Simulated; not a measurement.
# (GaAs)3(MgSe)1 [001] superlattice, started as zinc blende: phonon inputs changed, part 2 of 2

Wanted: the effect of changed and faulty phonon settings on (GaAs)3(MgSe)1 [001] superlattice, started as zinc blende.

DFT PBEsol, scalar-relativistic, plane waves, PAW.

So far. Step 2 (Linear response at the zone centre): Before it was imposed, the acoustic sum rule was missed by 3.2e-5 eV/Å². Small misses are needed for a sound result but don't prove that mesh and cutoff are converged. The lowest optical mode is real, 50.4 cm⁻¹.

The structure was built from a prototype and need not be the compound's stable phase.

**4. Test: Methfessel-Paxton smearing 0.05 eV**

The change under test: Methfessel-Paxton smearing 0.05 eV. Smearing changes how the states near the Fermi level or the gap screen a displacement. Against the base run the input also has a 2×2×1 q mesh.

The input, input.yaml:

```yaml
crystal:
  lattice:
    - [2.8401887813, 2.8401887813, 0.0]
    - [-2.8839442861, 2.8839442861, 0.0]
    - [0.0, 0.0, 11.6013022561]
  atoms:
    - { symbol: As, position: [0.5, 1.0, 0.1299345491] }
    - { symbol: As, position: [0.0, 0.5, 0.371413055] }
    - { symbol: As, position: [0.5, 1.0, 0.6119957586] }
    - { symbol: Ga, position: [0.0, 0.0, 0.0123894924] }
    - { symbol: Ga, position: [0.5, 0.5, 0.2528035915] }
    - { symbol: Ga, position: [0.0, 0.0, 0.4949150968] }
    - { symbol: Mg, position: [0.5, 0.5, 0.739617892] }
    - { symbol: Se, position: [0.0, 0.5, 0.8869305646] }
kpoints:
  mp_grid: { grid: [12, 12, 4] }
hamiltonian:
  xc: pbesol
scf:
  occupations: { method: methfessel_paxton, width: 0.05 }
output:
  eigenvalues: true
phonons:
  method: dfpt
  qmesh: [2, 2, 1]
  temperatures: { t_max: 1000, t_step: 50 }
  qpath:
    path:
      - [[0.0, 0.0, 0.0], [0.5, 0.0, 0.0], [0.5, 0.5, 0.0], [0.0, 0.5, 0.0], [0.0, 0.0, 0.0], [0.0, 0.0, 0.5], [0.5, 0.0, 0.5], [0.5, 0.5, 0.5], [0.0, 0.5, 0.5], [0.0, 0.0, 0.5]]
      - [[0.5, 0.0, 0.0], [0.5, 0.0, 0.5]]
      - [[0.0, 0.5, 0.0], [0.0, 0.5, 0.5]]
      - [[0.5, 0.5, 0.0], [0.5, 0.5, 0.5]]
    npoints: 10
```

Run with:

```sh
dft run input.yaml --threads 8 --pin off --max-ram 14336MiB --backend cpu --events-out ev --progress --plain --runs-dir out
```

Numbers of over 12 decimals in the logs are rounded to 6 here.

The log of the run:

```text
Engine: dft, x86_64-unknown-linux-gnu
Pseudopotentials: kind: paw
Pseudopotential: As, paw, valence charge 15, recommended cutoff 420 eV (normal), As.paw
Pseudopotential: Ga, paw, valence charge 13, recommended cutoff 420 eV (normal), Ga.paw
Pseudopotential: Mg, paw, valence charge 10, recommended cutoff 420 eV (normal), Mg.paw
Pseudopotential: Se, paw, valence charge 16, recommended cutoff 420 eV (normal), Se.paw
Functional definition: PBEsol
  exchange = pbesol_x
  correlation = pbesol_c
Crystal: 8 atoms, lattice volume = 190.051 Å³
Basis set: ecut = 420 eV, 3743 PW (Γ), exchange–correlation on 54×60×160 points (8 copies of the dense FFT grid, shifted against one another)
Bands: 66, of which v1, the nominal top of the filled ones, is band 55 counted from 1 (54 counted from 0)
Symmetry: 4 space group operations
k-points: 147 of 576 (time reversal used)
Non-local potential: As, projectors of the file, l = 0: 2, l = 1: 2, l = 2: 3, l = 3: 1
Non-local potential: Ga, projectors of the file, l = 0: 2, l = 1: 2, l = 2: 3, l = 3: 1
Non-local potential: Mg, projectors of the file, l = 0: 3, l = 1: 2, l = 2: 1
Non-local potential: Se, projectors of the file, l = 0: 2, l = 1: 2, l = 2: 3, l = 3: 1
PAW form: soft (Blöchl's): semilocal exchange-correlation on the pseudo side does not see the compensation charge
PAW frozen core: As, regenerated for the run's functional, and the local potential with it (the file was generated under x = pbe(κ = 0.804, μ = 0.219515), c = pbe(β = 0.066725))
PAW frozen core: Ga, regenerated for the run's functional, and the local potential with it (the file was generated under x = pbe(κ = 0.804, μ = 0.219515), c = pbe(β = 0.066725))
PAW frozen core: Mg, regenerated for the run's functional, and the local potential with it (the file was generated under x = pbe(κ = 0.804, μ = 0.219515), c = pbe(β = 0.066725))
PAW frozen core: Se, regenerated for the run's functional, and the local potential with it (the file was generated under x = pbe(κ = 0.804, μ = 0.219515), c = pbe(β = 0.066725))
PAW one-centre angular grid: As, 590 points (default); XC on 64 Gauss nodes
PAW one-centre angular grid: Ga, 590 points (default); XC on 64 Gauss nodes
PAW one-centre angular grid: Mg, 110 points (default); XC on 64 Gauss nodes
PAW one-centre angular grid: Se, 590 points (default); XC on 64 Gauss nodes
Initial density: superposition of atomic densities (neutral atoms: chi_scale 0, normalization atom), corrected by the library's trained network
Initial wavefunctions: pseudopotential atomic-orbital guess
Functional: x = pbesol(κ = 0.804, μ = 0.123457), c = pbesol(β = 0.046)
SCF iter   1: F=—  HF=-33008.397685 eV  |F-HF|=—  |Δ(HF+E_count)|=         —  Δρ=2.90e-3  dr2=4.15e-2  ethr=1.77e-3  ⟨swp⟩=6.0  Hψ=34295  notcnv=0  defer=16
preconditioner: auto → Kerker (q_TF=auto, 2.491 Å⁻¹)  [metal: Δε(μ)=0.025 eV  Ē_g=13.761 eV  σ=0.050 eV  W_gap=0.40  n_scr=56 (ndim 8)  ℏωp=21.2 eV  f_vac=0.096  D(μ)=0.29/eV (n_scr^D=0)]
SCF iter   2: F=—  HF=-33008.387444 eV  |F-HF|=—  |Δ(HF+E_count)|=   1.02e-2  S|Δr|=    0.00e0  Δρ=1.83e-3  dr2=2.28e-2  ethr=3.78e-5  ⟨swp⟩=2.1  Hψ=15097  notcnv=0  defer=102
preconditioner: auto → LDOS  [metal: Δε(μ)=0.015 eV  Ē_g=13.774 eV  σ=0.050 eV  W_gap=0.24  n_scr=56 (ndim 8)  ℏωp=21.2 eV  f_vac=0.094  D(μ)=0.38/eV (n_scr^D=2)  β→1.0]
SCF iter   3: F=—  HF=-33008.389444 eV  |F-HF|=—  |Δ(HF+E_count)|=   2.00e-3  S|Δr|=    0.00e0  Δρ=1.21e-3  dr2=3.40e-2  ethr=2.08e-5  ⟨swp⟩=2.1  Hψ=16662  notcnv=0  defer=102
SCF iter   4: F=—  HF=-33008.384035 eV  |F-HF|=—  |Δ(HF+E_count)|=   5.41e-3  S|Δr|=    0.00e0  Δρ=5.00e-4  dr2=5.03e-3  ethr=2.08e-5  ⟨swp⟩=2.1  Hψ=12654  notcnv=0  defer=449
SCF iter   5: F=—  HF=-33008.383226 eV  |F-HF|=—  |Δ(HF+E_count)|=   8.09e-4  S|Δr|=    0.00e0  Δρ=1.32e-4  dr2=1.41e-4  ethr=4.57e-6  ⟨swp⟩=1.6  Hψ=10572  notcnv=0  defer=720
SCF iter   6: F=—  HF=-33008.383215 eV  |F-HF|=—  |Δ(HF+E_count)|=   1.01e-5  S|Δr|=    0.00e0  Δρ=6.12e-5  dr2=2.06e-5  ethr=1.28e-7  ⟨swp⟩=2.0  Hψ=15286  notcnv=0  defer=720
SCF iter   7: F=—  HF=-33008.383214 eV  |F-HF|=—  |Δ(HF+E_count)|=   1.95e-6  S|Δr|=    0.00e0  Δρ=2.19e-5  dr2=4.60e-6  ethr=1.87e-8  ⟨swp⟩=2.0  Hψ=14061  notcnv=0  defer=720
SCF iter   8: F=—  HF=-33008.383211 eV  |F-HF|=—  |Δ(HF+E_count)|=   2.57e-6  S|Δr|=    0.00e0  Δρ=7.82e-6  dr2=1.60e-7  ethr=4.18e-9  ⟨swp⟩=2.0  Hψ=10530  notcnv=0  defer=720
SCF iter   9: F=—  HF=-33008.383211 eV  |F-HF|=—  |Δ(HF+E_count)|=   3.49e-9  S|Δr|=    0.00e0  Δρ=3.58e-6  dr2=1.88e-8  ethr=1.45e-10  ⟨swp⟩=2.0  Hψ=13787  notcnv=0  defer=720
SCF iter  10: F=—  HF=-33008.383211 eV  |F-HF|=—  |Δ(HF+E_count)|=   4.99e-9  S|Δr|=    0.00e0  Δρ=1.31e-6  dr2=2.94e-9  ethr=1.71e-11  ⟨swp⟩=2.0  Hψ=14271  notcnv=0  defer=720
SCF iter  11: F=—  HF=-33008.383211 eV  |F-HF|=—  |Δ(HF+E_count)|=  8.08e-10  S|Δr|=    0.00e0  Δρ=4.41e-7  dr2=2.84e-10  ethr=2.67e-12  ⟨swp⟩=2.0  Hψ=14220  notcnv=0  defer=720
SCF iter  12: F=—  HF=-33008.383211 eV  |F-HF|=—  |Δ(HF+E_count)|=  1.31e-10  S|Δr|=    0.00e0  Δρ=1.46e-7  dr2=2.48e-11  ethr=1.00e-12  ⟨swp⟩=2.0  Hψ=10187  notcnv=0  defer=720
SCF iter  13: F=-33008.383211 eV  HF=-33008.383211 eV  |F-HF|=2.18e-11  |Δ(HF+E_count)|=  1.46e-11  S|Δr|=    0.00e0  Δρ=5.12e-8  dr2=4.88e-12  ethr=1.00e-12  ⟨swp⟩=10.6  Hψ=49974  notcnv=0
SCF 1 converged in 13 iterations: F = -33008.383211 eV  dr2 = 4.88e-12
[...]
phonons: the bands overlap, so this run is a metal and interpolates without the dipole-dipole term. If the crystal is really an insulator or semiconductor, its LO-TO splitting is missing
NSCF: frozen V_eff on 147 k-points
NSCF: frozen V_eff on 222 k-points
DFPT response loops at q = (0, 0, 0) (fractional): preconditioner auto → Kerker (q_TF=auto, 2.491 Å⁻¹) (partly filled bands, converged f_vac=0.081); β = 1.00, the filter's whole step (`scf.mixing.beta` (0.50) is not read by the response loops under this deck's `scf.mixing.preconditioner`; to damp them name `kerker` or `kerker_dos`, under which they read `scf.mixing.beta`, and type it under 1.00, their step now; both keys bind the ground state too); Broyden in place of MSR1
NSCF: frozen V_eff on 444 k-points
DFPT response loops at q = (0, -0.5, 0) (fractional): mixed as the last ones told, above
NSCF: frozen V_eff on 444 k-points
DFPT response loops at q = (-0.5, 0, 0) (fractional): mixed as the last ones told, above
NSCF: frozen V_eff on 444 k-points
DFPT response loops at q = (-0.5, -0.5, 0) (fractional): mixed as the last ones told, above
```

Run time: 19 min. Hardware: 8 threads of Intel Xeon 6975P-C (Granite Rapids), shared host; peak memory 6.9 GiB.

The run was cut off at the time limit after its SCF cycle had converged; no result of it is taken.

The program's message: “Warning: RAYON”

**5. Outcome**

- highest optical mode at the zone centre (no LO-TO term), base: 328 cm⁻¹
- lowest optical zone-centre mode, base: 50.4 cm⁻¹

**Reading.** With one atom moved the lowest optical mode at Γ goes from 50.4 to 50.3 cm⁻¹ and the highest from 327.6 to 327.6 cm⁻¹, and the result is not to be trusted. With Methfessel-Paxton smearing 0.05 eV the run was stopped at its time limit after 1166 s, which says nothing on the setting. With no gap, or one that is small against the smearing, the frequencies hang on the k mesh and the smearing, most of all near Kohn anomalies. A semilocal functional can close a gap that the real compound would have, so the metallic treatment may be an artefact of the level. The starting cell was built on a prototype and not taken from a measurement, so the phase need not exist. These are harmonic frequencies at zero temperature: anharmonic shifts, linewidths and thermal expansion are left out.

[Logs are printed without paths, hosts, clocks, repeated set-up lines and the standing remarks that a program may print on its own settings, such as how far it seeks lower states.]

[Hosts, paths, dates, database ids (printed as entryN), source tags and the programs' standing remarks are cut or masked in the printed files.]
